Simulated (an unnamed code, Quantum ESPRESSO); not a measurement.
**Quantum ESPRESSO and the unnamed code on the carriers of ZnH2 (invented, CdI2 type)**

Aim: do two plane-wave programs agree on the gap, masses and deformation potentials of ZnH2 (invented, CdI2 type)?

Calculated with Quantum ESPRESSO 7.5 and the unnamed code; DFT PBEsol, scalar-relativistic, plane waves, GBRV ultrasoft pseudopotentials, in the first sound run; inputs show where later runs differ.

## Step 1: The structure

The structure is trigonal, space group P-3m1 (No. 164). The conventional cell has a = 2.739 Å, b = 2.739 Å, c = 4.262 Å, α = 90.00°, β = 90.00°, γ = 120.00°. Nearest to Zn lie 6 H at 1.86 Å. Nearest to H lie 3 Zn at 1.86 Å. Farther neighbours are not listed.

Structure file:

```cif
data_structure
_symmetry_space_group_name_H-M 'P-3m1'
_symmetry_Int_Tables_number 164
_cell_length_a 2.7388
_cell_length_b 2.7388
_cell_length_c 4.2622
_cell_angle_alpha 90.000
_cell_angle_beta 90.000
_cell_angle_gamma 120.000
_cell_volume 27.69
loop_
_atom_site_label
_atom_site_type_symbol
_atom_site_symmetry_multiplicity
_atom_site_Wyckoff_symbol
_atom_site_fract_x
_atom_site_fract_y
_atom_site_fract_z
_atom_site_occupancy
Zn1 Zn 1 a 0.00000 0.00000 0.00000 1
H1 H 2 d 0.33333 0.66667 0.23108 1
```

## Step 2: Ground state, Quantum ESPRESSO

The self-consistent density of the unstrained cell, on which its band runs build.

Input file scf.in:

```
 &control
    calculation='scf',
    prefix='x',
    outdir='./tmp',
    pseudo_dir='./pseudo',
    tprnfor=.true.,
    tstress=.true.,
 /
 &system
    ibrav=0,
    nat=3,
    ntyp=2,
    ecutwfc=45.0,
    ecutrho=270.0,
    occupations='fixed',
    nbnd=13,
 /
 &electrons
    conv_thr=1.0d-12,
    mixing_beta=0.7,
    electron_maxstep=100,
 /
ATOMIC_SPECIES
 Zn     65.3800  Zn.upf
 H       1.0080  H.upf
CELL_PARAMETERS angstrom
     2.738822205    0.000000000    0.000000000
    -1.369411103    2.371889606    0.000000000
     0.000000000    0.000000000    4.262202540
ATOMIC_POSITIONS crystal
 Zn     0.000000000   0.000000000   0.000000000
 H      0.333333333   0.666666667   0.231082418
 H      0.666666667   0.333333333   0.768917582
K_POINTS automatic
 9 9 6 0 0 0
```

Run with:

```bash
$ OMP_NUM_THREADS=1 mpirun -n 4 pw.x -nk 4 -in scf.in > scf.out
```

Log:

```text
Program PWSCF v.7.5

     This program is part of the open-source Quantum ESPRESSO suite
     for quantum simulation of materials; please cite
         "P. Giannozzi et al., J. Phys.:Condens. Matter 21 395502 (2009);
         "P. Giannozzi et al., J. Phys.:Condens. Matter 29 465901 (2017);
         "P. Giannozzi et al., J. Chem. Phys. 152 154105 (2020);
     in publications or presentations arising from this work. More details at

     Message from routine setup:
     using ibrav=0 with symmetry is DISCOURAGED, use correct ibrav instead

     G-vector sticks info
     --------------------
     sticks:   dense  smooth     PW     G-vecs:    dense   smooth      PW
     Sum         499     337    109                14053     7571    1411

     Using Slab Decomposition

     bravais-lattice index     =            0
     lattice parameter (alat)  =       5.1756  a.u.
     unit-cell volume          =     186.8482 (a.u.)^3
     number of atoms/cell      =            3
     number of atomic types    =            2
     number of electrons       =        22.00
     number of Kohn-Sham states=           13
     kinetic-energy cutoff     =      45.0000  Ry
     charge density cutoff     =     270.0000  Ry
     scf convergence threshold =      1.0E-12
     mixing beta               =       0.7000
     number of iterations used =            8  plain     mixing
     Exchange-correlation= SLA  PW   PSX  PSC
                           (   1   4  10   8   0   0   0)

     celldm(1)=   5.175624  celldm(2)=   0.000000  celldm(3)=   0.000000
     celldm(4)=   0.000000  celldm(5)=   0.000000  celldm(6)=   0.000000

     crystal axes: (cart. coord. in units of alat)
               a(1) = (   1.000000   0.000000   0.000000 )
               a(2) = (  -0.500000   0.866025   0.000000 )
               a(3) = (   0.000000   0.000000   1.556217 )

     reciprocal axes: (cart. coord. in units 2 pi/alat)
               b(1) = (  1.000000  0.577350 -0.000000 )
               b(2) = (  0.000000  1.154701  0.000000 )
               b(3) = (  0.000000 -0.000000  0.642584 )

     PseudoPot. # 1 for Zn read from file:
     ./pseudo/Zn.upf
     Pseudo is Ultrasoft, Zval = 20.0
     Using radial grid of  943 points,  6 beta functions with:
                l(1) =   0
                l(2) =   0
                l(3) =   1
                l(4) =   1
                l(5) =   2
                l(6) =   2
     Q(r) pseudized with  8 coefficients,  rinner =    1.100   1.100   1.100
                                                       1.100   1.100

     PseudoPot. # 2 for H  read from file:
     ./pseudo/H.upf
     Pseudo is Ultrasoft, Zval =  1.0
     Using radial grid of  615 points,  2 beta functions with:
                l(1) =   0
                l(2) =   0
     Q(r) pseudized with  8 coefficients,  rinner =    0.700

     atomic species   valence    mass     pseudopotential
     Zn               20.00    65.38000     Zn( 1.00)
     H                 1.00     1.00800     H ( 1.00)

     12 Sym. Ops., with inversion, found

   Cartesian axes

     site n.     atom                  positions (alat units)
         1        Zn     tau(   1) = (   0.0000000   0.0000000   0.0000000  )
         2        H      tau(   2) = (  -0.0000000   0.5773503   0.3596145  )
         3        H      tau(   3) = (   0.5000000   0.2886751   1.1966029  )

     number of k points=    62
                       cart. coord. in units 2pi/alat
        k(    1) = (   0.0000000   0.0000000   0.0000000), wk =   0.0041152
        k(    2) = (   0.0000000   0.0000000   0.1070973), wk =   0.0082305
        k(    3) = (   0.0000000   0.0000000   0.2141946), wk =   0.0082305
        k(    4) = (   0.0000000   0.0000000  -0.3212919), wk =   0.0041152
        k(    5) = (   0.0000000   0.1283001   0.0000000), wk =   0.0246914
        k(    6) = (   0.0000000   0.1283001   0.1070973), wk =   0.0246914
        k(    7) = (   0.0000000   0.1283001   0.2141946), wk =   0.0246914
        k(    8) = (   0.0000000   0.1283001  -0.3212919), wk =   0.0246914
        k(    9) = (   0.0000000   0.2566001   0.0000000), wk =   0.0246914
        k(   10) = (   0.0000000   0.2566001   0.1070973), wk =   0.0246914
        k(   11) = (   0.0000000   0.2566001   0.2141946), wk =   0.0246914
        k(   12) = (   0.0000000   0.2566001  -0.3212919), wk =   0.0246914
        k(   13) = (   0.0000000   0.3849002   0.0000000), wk =   0.0246914
        k(   14) = (   0.0000000   0.3849002   0.1070973), wk =   0.0246914
        k(   15) = (   0.0000000   0.3849002   0.2141946), wk =   0.0246914
        k(   16) = (   0.0000000   0.3849002  -0.3212919), wk =   0.0246914
[...]
k(   55) = (   0.0000000   0.5132002  -0.1070973), wk =   0.0246914
        k(   56) = (   0.0000000   0.5132002  -0.2141946), wk =   0.0246914
        k(   57) = (  -0.1111111   0.3207501  -0.1070973), wk =   0.0493827
        k(   58) = (  -0.1111111   0.3207501  -0.2141946), wk =   0.0493827
        k(   59) = (  -0.1111111   0.4490502  -0.1070973), wk =   0.0493827
        k(   60) = (  -0.1111111   0.4490502  -0.2141946), wk =   0.0493827
        k(   61) = (  -0.2222222   0.5132002  -0.1070973), wk =   0.0493827
        k(   62) = (  -0.2222222   0.5132002  -0.2141946), wk =   0.0493827

     Dense  grid:    14053 G-vectors     FFT dimensions: (  27,  27,  45)

     Smooth grid:     7571 G-vectors     FFT dimensions: (  24,  24,  36)

     Initial potential from superposition of free atoms

     starting charge      21.9998, renormalised to      22.0000
     Starting wfcs are   15 randomized atomic wfcs

     per-process dynamical memory:    18.6 Mb

     Self-consistent Calculation

     iteration #  1     ecut=    45.00 Ry     beta= 0.70
     Davidson diagonalization with overlap
     ethr =  1.00E-02,  avg # of iterations =  2.4

     Threshold (ethr) on eigenvalues was too large:
     Diagonalizing with lowered threshold

     Davidson diagonalization with overlap
     ethr =  6.08E-04,  avg # of iterations =  1.2

     total energy              =    -463.43749978 Ry
     estimated scf accuracy    <       0.13143568 Ry

     iteration #  2     ecut=    45.00 Ry     beta= 0.70
     Davidson diagonalization with overlap
     ethr =  5.97E-04,  avg # of iterations =  2.3

     total energy              =    -463.45402676 Ry
     estimated scf accuracy    <       0.11471195 Ry

     iteration #  3     ecut=    45.00 Ry     beta= 0.70
     Davidson diagonalization with overlap
     ethr =  5.21E-04,  avg # of iterations =  2.0

     total energy              =    -463.48148885 Ry
     estimated scf accuracy    <       0.00270652 Ry

[...]
-119.3555 -73.6848 -73.6706 -73.6706  -4.3390  -0.8655  -0.8425  -0.8425
    -0.3763  -0.3763   2.5305   9.8202  19.5466

          k = 0.0000 0.0000 0.1071 (   953 PWs)   bands (ev):

  -119.3555 -73.6846 -73.6706 -73.6706  -4.2373  -0.8423  -0.8423  -0.8322
    -0.3770  -0.3770   1.9748  10.8143  19.4846

          k = 0.0000 0.0000 0.2142 (   971 PWs)   bands (ev):

  -119.3555 -73.6848 -73.6707 -73.6707  -4.0095  -0.8419  -0.8419  -0.7159
    -0.3786  -0.3786   0.9700  13.1363  18.4281

          k = 0.0000 0.0000-0.3213 (   978 PWs)   bands (ev):

  -119.3555 -73.6848 -73.6708 -73.6708  -3.8797  -0.8417  -0.8417  -0.5838
    -0.3795  -0.3795   0.4344  15.6579  16.2573

          k = 0.0000 0.1283 0.0000 (   963 PWs)   bands (ev):

  -119.3553 -73.6845 -73.6731 -73.6713  -4.0137  -0.9406  -0.8164  -0.7659
    -0.5443  -0.3899   3.0175  10.0850  17.6103

          k = 0.0000 0.1283 0.1071 (   966 PWs)   bands (ev):

  -119.3553 -73.6845 -73.6731 -73.6713  -3.9139  -0.9461  -0.7916  -0.7659
    -0.5423  -0.3908   2.4685  11.0657  17.8576

          k = 0.0000 0.1283 0.2142 (   971 PWs)   bands (ev):

  -119.3553 -73.6845 -73.6731 -73.6714  -3.6882  -0.9685  -0.7655  -0.7136
    -0.5411  -0.3925   1.5199  13.3015  17.7536

          k = 0.0000 0.1283-0.3213 (   968 PWs)   bands (ev):

  -119.3553 -73.6845 -73.6731 -73.6714  -3.5581  -0.9855  -0.7653  -0.6458
    -0.5480  -0.3934   1.0717  15.5765  16.0696

          k = 0.0000 0.2566 0.0000 (   956 PWs)   bands (ev):

  -119.3547 -73.6838 -73.6791 -73.6728  -3.0962  -1.1779  -0.7868  -0.6789
    -0.5696  -0.4206   4.1638  10.8859  13.5599

          k = 0.0000 0.2566 0.1071 (   967 PWs)   bands (ev):

  -119.3548 -73.6839 -73.6791 -73.6729  -3.0160  -1.1611  -0.8262  -0.6133
    -0.5698  -0.4215   3.6064  11.6858  13.9661

          k = 0.0000 0.2566 0.2142 (   955 PWs)   bands (ev):

  -119.3547 -73.6838 -73.6790 -73.6729  -2.8135  -1.2071  -0.8359  -0.5695
    -0.5036  -0.4234   2.6965  12.9257  15.3005

          k = 0.0000 0.2566-0.3213 (   954 PWs)   bands (ev):

  -119.3547 -73.6838 -73.6791 -73.6729  -2.6799  -1.2790  -0.8212  -0.5693
    -0.4470  -0.4245   2.3022  13.5095  14.9751

          k = 0.0000 0.3849 0.0000 (   952 PWs)   bands (ev):

  -119.3541 -73.6860 -73.6831 -73.6747  -2.1294  -1.1217  -0.7278  -0.5247
    -0.4774  -0.3121   5.3255  10.1974  12.1514

          k = 0.0000 0.3849 0.1071 (   955 PWs)   bands (ev):

  -119.3541 -73.6860 -73.6831 -73.6746  -2.1463  -1.0854  -0.6998  -0.4788
    -0.4327  -0.3119   4.8443  10.0555  13.1990

          k = 0.0000 0.3849 0.2142 (   947 PWs)   bands (ev):

  -119.3541 -73.6860 -73.6830 -73.6746  -2.0929  -1.1195  -0.6658  -0.4813
    -0.3117  -0.2319   4.1080  10.0278  12.9511

          k = 0.0000 0.3849-0.3213 (   946 PWs)   bands (ev):

  -119.3541 -73.6860 -73.6830 -73.6746  -2.0189  -1.1792  -0.6517  -0.4823
    -0.3118  -0.1545   3.8300  10.0649  12.4883

          k = 0.0000 0.5132 0.0000 (   940 PWs)   bands (ev):

[...]
k = 0.0000 0.5132 0.1071 (   948 PWs)   bands (ev):

[...]
k = 0.0000 0.5132 0.2142 (   940 PWs)   bands (ev):

[...]
k = 0.0000 0.5132-0.3213 (   948 PWs)   bands (ev):

[...]
k = 0.1111 0.1925 0.0000 (   965 PWs)   bands (ev):

[...]
k = 0.1111 0.1925-0.3213 (   954 PWs)   bands (ev):

[...]
k = 0.1111 0.3208-0.3213 (   946 PWs)   bands (ev):

[...]
k = 0.1111 0.4491-0.3213 (   946 PWs)   bands (ev):

[...]
k = 0.1111 0.5774-0.3213 (   946 PWs)   bands (ev):

[...]
k = 0.2222 0.3849 0.1071 (   944 PWs)   bands (ev):

[...]
k = 0.2222 0.3849 0.2142 (   952 PWs)   bands (ev):

[...]
k = 0.2222 0.3849-0.3213 (   958 PWs)   bands (ev):

[...]
k = 0.2222 0.5132 0.0000 (   954 PWs)   bands (ev):

[...]
k = 0.2222 0.5132 0.1071 (   952 PWs)   bands (ev):

[...]
k = 0.2222 0.5132 0.2142 (   948 PWs)   bands (ev):

[...]
k = 0.2222 0.5132-0.3213 (   948 PWs)   bands (ev):

[...]
k = 0.3333 0.5774 0.0000 (   954 PWs)   bands (ev):

[...]
k = 0.3333 0.5774 0.1071 (   963 PWs)   bands (ev):

[...]
k = 0.3333 0.5774 0.2142 (   948 PWs)   bands (ev):

[...]
k = 0.3333 0.5774-0.3213 (   954 PWs)   bands (ev):

[...]
k = 0.0000 0.1283-0.1071 (   966 PWs)   bands (ev):

[...]
k = 0.0000 0.1283-0.2142 (   971 PWs)   bands (ev):

[...]
k = 0.0000 0.2566-0.1071 (   967 PWs)   bands (ev):

[...]
k = 0.0000 0.2566-0.2142 (   955 PWs)   bands (ev):

[...]
k = 0.0000 0.3849-0.1071 (   955 PWs)   bands (ev):

[...]
k = 0.0000 0.3849-0.2142 (   947 PWs)   bands (ev):

[...]
k = 0.0000 0.5132-0.1071 (   948 PWs)   bands (ev):

  -119.3537 -73.6904 -73.6826 -73.6758  -2.0222  -1.1378  -0.5012  -0.4498
    -0.1507   0.8019   4.9314   8.9757  11.3123

          k = 0.0000 0.5132-0.2142 (   940 PWs)   bands (ev):

  -119.3537 -73.6904 -73.6825 -73.6757  -2.0297  -1.1626  -0.5040  -0.4218
    -0.1506   1.0199   4.9902   8.2139  10.3285

          k =-0.1111 0.3208-0.1071 (   956 PWs)   bands (ev):

  -119.3543 -73.6833 -73.6830 -73.6748  -2.2167  -1.4025  -0.8576  -0.5749
    -0.4548  -0.2664   4.5709  11.4439  12.6938

          k =-0.1111 0.3208-0.2142 (   953 PWs)   bands (ev):

  -119.3543 -73.6833 -73.6830 -73.6748  -2.0537  -1.4452  -0.8727  -0.5289
    -0.4238  -0.2038   3.7146  11.6793  13.2686

          k =-0.1111 0.4491-0.1071 (   952 PWs)   bands (ev):

  -119.3538 -73.6883 -73.6827 -73.6767  -1.8706  -1.1218  -0.7588  -0.5218
    -0.4015   0.6092   5.4540   9.0717  11.9958

          k =-0.1111 0.4491-0.2142 (   947 PWs)   bands (ev):

  -119.3538 -73.6883 -73.6827 -73.6767  -1.8718  -1.1391  -0.7389  -0.5149
    -0.3624   0.7935   5.0560   8.7819  11.4665

          k =-0.2222 0.5132-0.1071 (   952 PWs)   bands (ev):

  -119.3535 -73.6881 -73.6824 -73.6808  -1.6617  -1.1212  -0.9198  -0.6009
    -0.4285   2.3564   5.2292   8.6938  11.1590

          k =-0.2222 0.5132-0.2142 (   948 PWs)   bands (ev):

  -119.3535 -73.6880 -73.6824 -73.6807  -1.6737  -1.1110  -0.9300  -0.6017
    -0.4028   2.5603   5.2457   8.6973  10.3725

     highest occupied, lowest unoccupied level (ev):     5.8026    7.5273

!    total energy              =    -463.48188962 Ry
     estimated scf accuracy    <          3.7E-14 Ry

     The total energy is the sum of the following terms:
     one-electron contribution =    -474.56568949 Ry
     hartree contribution      =     240.54691232 Ry
     xc contribution           =     -43.09780959 Ry
     ewald contribution        =    -186.36530287 Ry

     convergence has been achieved in  11 iterations

     Forces acting on atoms (cartesian axes, Ry/au):

     atom    1 type  1   force =     0.00000000    0.00000000    0.00000000
     atom    2 type  2   force =     0.00000000    0.00000000    0.00002057
     atom    3 type  2   force =     0.00000000   -0.00000000   -0.00002057

     Total force =     0.000029     Total SCF correction =     0.000000

     Computing stress (Cartesian axis) and pressure

          total   stress  (Ry/bohr**3)                   (kbar)     P=       -3.56
  -0.00002525  -0.00000000   0.00000000           -3.71       -0.00        0.00
  -0.00000000  -0.00002525  -0.00000000           -0.00       -3.71       -0.00
   0.00000000   0.00000000  -0.00002220            0.00        0.00       -3.27

     Writing all to output data dir ./tmp/x.save/ :
     XML data file, charge density, pseudopotentials, collected wavefunctions

   JOB DONE.
```

The job ended after 5.7 s (4 MPI ranks of Intel Xeon Platinum 8375C at 2.90GHz (Ice Lake), shared host; peak memory 0.08 GiB; 22 s of CPU time).

This step gave:

| Item | Value |
| --- | --- |
| free energy | -6305.9924 eV |
| energy per atom | -2101.9975 eV |
| volume per atom | 9.229 Å³ |
| pressure | -0.3563 GPa |
| gap on the ground-state mesh | 1.725 eV |

At this level the gap is 1.72 eV on the k-mesh of the self-consistent run, which can miss the band edges.

(Part 1 of 4 ends here.)

[Launcher and loader lines and one remark on files are left out of these logs.]

[Logs are printed without paths, hosts, clocks, repeated set-up lines and the standing remarks that a program may print on its own settings, such as how far it seeks lower states.]

[Hosts, paths, dates, database ids (printed as entryN), source tags and the programs' standing remarks are cut or masked in the printed files.]
